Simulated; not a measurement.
**Band gap of TeMoS (2H monolayer) from density functionals to GW**

Aim: the gap of TeMoS (2H monolayer) at several levels of theory on one structure, with the time that each takes.

Main program and level: unnamed code; density functionals, hybrids and G0W0, plane waves, PAW.

This is a report of a sequence of runs, with most program output left out.

## Step 1: The starting structure

The cell holds 3 atoms: 1 Mo, 1 S and 1 Te. Its edges and angles: a = 3.327 Å, b = 3.327 Å, c = 30.000 Å, α = 90.0°, β = 90.0°, γ = 120.0°. Vacuum lies along c.

The structure was relaxed with PBE-D3(BJ). At the settings of the band run the largest force is still 0.12 eV/Å. The runs that relaxed it are not among those shown. Spin-orbit coupling is left out unless a step names it. The Coulomb interaction is cut off across the vacuum.

The logs state that the PAW files were generated under PBE.

## Step 2: PBE on the 6×6×1 mesh

Levels along a band path and on the mesh show where this functional puts the band edges.

This step: DFT, PBE, plane waves, PAW; PAW set soft_1.

File input.yaml:

```yaml
crystal:
  lattice:
    - [3.3267677371, 0.0, 0.0]
    - [-1.6633838686, 2.8810653728, 0.0]
    - [0.0, 0.0, 30.0]
  atoms:
    - { symbol: Mo, position: [0.3333333333, 0.6666666667, 0.5072025434] }
    - { symbol: S, position: [0.6666666667, 0.3333333333, 0.5565121321] }
    - { symbol: Te, position: [0.6666666667, 0.3333333333, 0.4434878679] }
  periodic: [true, true, false]
kpoints:
  mp_grid: { grid: [6, 6, 1] }
  band_path:
    path:
      - [0, 0, 0]
      - [0.5, 0, 0]
      - [0.3333333333333, 0.3333333333333, 0]
      - [0, 0, 0]
    npoints: 10
hamiltonian:
  xc: pbe
  pseudopotentials: { kind: paw, paw: { folder: soft_1 } }
scf:
  occupations: { method: fermi_dirac, width: 0.02 }
  n_extra_bands: 5
output:
  eigenvalues: true
  forces: true
  stress: true
  write_density: true
  write_potential: true
  elf: true
  volumetric_format: npy
```

Started as:

```
> dft run input.yaml --threads 8 --pin off --max-ram 17510MiB --backend cpu --events-out ev --progress --plain --runs-dir out
```

It took 4.5 s on 8 threads of Arm Neoverse N1, shared host; peak memory 0.68 GiB.

This step gave:

| Quantity | Value |
| --- | --- |
| filled bands | 18 |
| gap | 1.165 eV |
| valence top at | Γ |
| conduction bottom at | k = (0.200, 0.200, 0.000) |
| least direct gap | 1.513 eV |
| cell height | 30 Å |
| thickness between outer atoms | 3.391 Å |
| ionisation potential (top face) | 5.910 eV |
| electron affinity (top face) | 4.745 eV |

Over mesh and path the gap is 1.165 eV, from k = Γ to k = (0.200, 0.200, 0.000). The least direct gap found is 1.513 eV, at k = (0.333, 0.333, 0.000). On the 6×6×1 mesh alone the same run gives 1.193 eV, so that mesh misses an edge of PBE: 1.193 − 1.165 = +0.028 eV.

## Step 3: PBE+SOC on the 6×6×1 mesh

This run has two-component orbitals with spin-orbit coupling.

This step: DFT, PBE with spin-orbit coupling, plane waves, PAW; PAW set soft_1.

File input.yaml:

```yaml
crystal:
  lattice:
    - [3.3267677371, 0.0, 0.0]
    - [-1.6633838686, 2.8810653728, 0.0]
    - [0.0, 0.0, 30.0]
  atoms:
    - { symbol: Mo, position: [0.3333333333, 0.6666666667, 0.5072025434] }
    - { symbol: S, position: [0.6666666667, 0.3333333333, 0.5565121321] }
    - { symbol: Te, position: [0.6666666667, 0.3333333333, 0.4434878679] }
  periodic: [true, true, false]
kpoints:
  mp_grid: { grid: [6, 6, 1] }
  band_path:
    path:
      - [0.0, 0.0, 0.0]
      - [0.5, 0.0, 0.0]
      - [0.3333333333, 0.3333333333, 0.0]
      - [0.2, 0.2, 0.0]
    npoints: 1
hamiltonian:
  xc: pbe
  pseudopotentials: { kind: paw_fr, paw: { folder: soft_1 } }
scf:
  occupations: { method: fermi_dirac, width: 0.02 }
  n_extra_bands: 10
magnetization:
  noncollinear: true
  spin_orbit: true
output:
  eigenvalues: true
  forces: true
  stress: true
```

It took 11 s on 8 threads; peak memory 1.6 GiB; 81 s of CPU time.

This step gave:

| Item | Value |
| --- | --- |
| gap | 1.151 eV |
| valence top at | Γ |
| conduction bottom at | k = (0.200, 0.200, 0.000) |
| least direct gap | 1.401 eV |
| cell height | 30 Å |
| thickness between outer atoms | 3.391 Å |
| ionisation potential (top face) | 5.904 eV |
| electron affinity (top face) | 4.753 eV |

Over mesh and listed points the gap is 1.151 eV, from k = Γ to k = (0.200, 0.200, 0.000). The least direct gap found is 1.401 eV, at k = (0.333, 0.333, 0.000). On the 6×6×1 mesh alone the same run gives 1.170 eV, so that mesh misses an edge of PBE+SOC: 1.170 − 1.151 = +0.019 eV. PBE+SOC against PBE: 1.151 − 1.165 = −0.014 eV, with the same mesh, set of files (read in its fully relativistic form for the spin-orbit run) and cutoff, and both edges at the same k points. The spin-orbit run sees mesh and listed points alone, so its gap is an upper bound: the coupling can move an edge off these points, the more so as this crystal has no centre of inversion, and the change over the zone, its sign included where it is small, is not known.

## Step 4: HSE06 on the 6×6×1 mesh

HSE06 mixes in a quarter of exact exchange at short range.

This step: DFT, HSE06, plane waves, PAW; PAW set soft_1.

input.yaml, the sections that differ from step 3:

```yaml
hamiltonian:
  xc: hse06
  pseudopotentials: { kind: paw, paw: { folder: soft_1 } }
scf:
  occupations: { method: fixed }
  n_extra_bands: 5
output:
  eigenvalues: true
# crystal, kpoints: as in step 3
# magnetization: removed
```

Wall time 59 s (8 threads); peak memory 4 GiB.

Numbers from this step:

| Item | Value |
| --- | --- |
| gap | 1.656 eV |
| valence top at | Γ |
| conduction bottom at | k = (0.200, 0.200, 0.000) |
| least direct gap | 1.975 eV |
| ionisation potential (top face) | 6.382 eV |
| electron affinity (top face) | 4.726 eV |
| exact-exchange fraction | 0.25 |

Over mesh and listed points the gap is 1.656 eV, from k = Γ to k = (0.200, 0.200, 0.000). The least direct gap found is 1.975 eV, at k = (0.333, 0.333, 0.000). On the 6×6×1 mesh alone the same run gives 1.682 eV, so that mesh misses an edge of HSE06: 1.682 − 1.656 = +0.026 eV. HSE06 against PBE: 1.656 − 1.165 = +0.491 eV, with the same mesh, files and cutoff, and both edges at the same k points. The program's warnings for this run: metallic iterate.

## Step 5: G0W0@PBE, 6×6×1 mesh, 342 empty bands, screening to 65 eV, PAW set soft_1 files

G0W0 replaces the xc potential by a self-energy built once from the orbitals of the start. Levels are corrected in the window of bands that the input names, at points of the mesh.

This step: G0W0 on PBE, plane waves, PAW; PAW set soft_1.

File input.yaml:

```yaml
crystal:
  lattice:
    - [3.3267677371, 0.0, 0.0]
    - [-1.6633838686, 2.8810653728, 0.0]
    - [0.0, 0.0, 30.0]
  atoms:
    - { symbol: Mo, position: [0.3333333333, 0.6666666667, 0.5072025434] }
    - { symbol: S, position: [0.6666666667, 0.3333333333, 0.5565121321] }
    - { symbol: Te, position: [0.6666666667, 0.3333333333, 0.4434878679] }
  periodic: [true, true, false]
kpoints:
  mp_grid: { grid: [6, 6, 1] }
hamiltonian:
  xc: pbe
  pseudopotentials: { kind: paw, paw: { folder: soft_1 } }
scf:
  occupations: { method: fixed }
  convergence: { dr2_threshold: 1.0e-10 }
gw:
  n_empty_bands: 342
  ecut_chi: 65.0
  qp_bands: [v2, c2]
  qp_kpoints: band_edges
  screening: { model: contour_deformation }
```

It took 2.5 min on 8 threads; peak memory 4.6 GiB.

Numbers from this step:

```
bands summed                                    : 360
plane waves in the screening matrix             : 327
G0W0 gap over the corrected points              : 1.811 eV
k of the valence top                            : 0, 0, 0
k of the conduction bottom                      : 0.1667, 0.1667, 0
starting gap on the mesh                        : 1.193 eV
Z at the valence top                            : 0.7044
Z at the conduction bottom                      : 0.7182
least direct G0W0 gap over the corrected points : 2.136 eV
```

Over all 7 irreducible mesh points the G0W0 gap is 1.811 eV, from k = Γ to k = (0.167, 0.167, 0.000). The PBE gap of this run on the mesh is 1.193 eV. Other states bound it: the two that bound the G0W0 gap lie 1.198 eV apart in PBE, so state for state the correction is 1.811 − 1.198 = +0.613 eV, while gap against gap it is 1.811 − 1.193 = +0.618 eV.

## Step 6: Gap and time by level

Each gap is the least one over the points named; times are wall times on shared hosts, not benchmarks. A G0W0 time includes the run's own self-consistent start. Runs with listed points see these and the mesh alone, so an edge that moves elsewhere is missed. Rows marked * are further runs, not shown as steps, whose inputs differ from the G0W0 step on the same start in the columns given; solver thresholds can differ too.

```csv
level,mesh,"files, cutoff","bands summed, screening",points,gap (eV),valence top,conduction bottom,least direct gap (eV),time
PBE,6×6×1,"soft_1 PAW, 420 eV",-,mesh and path,1.165,Γ,"(0.200, 0.200, 0.000)",1.513,4.5 s
PBE+SOC,6×6×1,"soft_1 PAW, 420 eV",-,mesh and listed points,1.151,Γ,"(0.200, 0.200, 0.000)",1.401,11 s
HSE06,6×6×1,"soft_1 PAW, 420 eV",-,mesh and listed points,1.656,Γ,"(0.200, 0.200, 0.000)",1.975,59 s
G0W0@PBE*,6×6×1,"soft_1 PAW, 420 eV","159, 36 eV",all 7 irreducible mesh points,1.814,Γ,"(0.167, 0.167, 0.000)",2.139,34 s
G0W0@PBE,6×6×1,"soft_1 PAW, 420 eV","360, 65 eV",all 7 irreducible mesh points,1.811,Γ,"(0.167, 0.167, 0.000)",2.136,2.5 min
```

## Step 7: What came out

```
PBE, over mesh and path                                         : 1.165 eV
PBE+SOC, over mesh and listed points                            : 1.151 eV
HSE06, over mesh and listed points                              : 1.656 eV
G0W0@PBE (360 bands, 6×6×1), over all 7 irreducible mesh points : 1.811 eV
known limits                                                    : finite bands, screening cutoff and k mesh; no spin-orbit coupling in G0W0; screening cutoff under 40 eV in some runs
```

**Reading.** The rows run from 1.151 eV (PBE+SOC) to 1.814 eV (G0W0@PBE (159 bands, 6×6×1)). They differ in bands and screening cutoff of G0W0 and the points over which the gap was sought as well as in level, so only pairs that share these are like for like. PBE+SOC against PBE: 1.151 − 1.165 = −0.014 eV, with the same mesh, set of files (read in its fully relativistic form for the spin-orbit run) and cutoff, and both edges at the same k points. The spin-orbit run sees mesh and listed points alone, so its gap is an upper bound: the coupling can move an edge off these points, the more so as this crystal has no centre of inversion, and the change over the zone, its sign included where it is small, is not known. HSE06 against PBE: 1.656 − 1.165 = +0.491 eV, with the same mesh, files and cutoff, and both edges at the same k points. G0W0@PBE (360 bands, 6×6×1) moves the gap of its own start on the mesh by 1.811 − 1.193 = +0.618 eV, with other states at the edges (they lie 1.198 eV apart at the start). Over mesh and path, PBE puts the conduction bottom at k = (0.200, 0.200, 0.000), where no G0W0 correction was computed. The G0W0 gap over the whole zone is therefore not known from this run; at its settings it can only be equal to or under the 1.811 eV found, and no correction is carried over from another point. For the start itself the gap is 1.165 eV over mesh and path and 1.193 eV on the mesh of the G0W0 run. What spin-orbit coupling does to the G0W0 levels was not computed, so no sum with the G0W0 gap is formed. For G0W0@PBE: from 159 bands and 36 eV to 360 bands and 65 eV the gap moves by 1.811 − 1.814 = −0.003 eV; bands and screening cutoff rise together, so their parts are not told apart. Two runs can't test a law of convergence, so the limit is not known. The G0W0 runs are scalar-relativistic. No pair of G0W0 runs that differ in the mesh alone is shown (6×6×1 is a supercell whose nearest images lie 20 Å apart), so the error from the mesh is not known here. G0W0 is shown with one set of atomic data (soft_1 PAW), so the error from the files is not known here. A screening cutoff under 40 eV is crude: G0W0@PBE with 159 bands at 36 eV.

[Paths, hosts, dates, memory and timing lines, banners, echoed tables and standing remarks are left out of the program output.]

[Logs are printed without paths, hosts, clocks, repeated set-up lines and the standing remarks that a program may print on its own settings, such as how far it seeks lower states.]

[Runs of the session that timed out or met a known fault of the program may be left out.]

[Cells called generated may have been cut or substituted from an entry of the Crystallography Open Database or the Materials Project.]

[Hosts, paths, dates, database ids (printed as entryN), source tags and the programs' standing remarks are cut or masked in the printed files.]
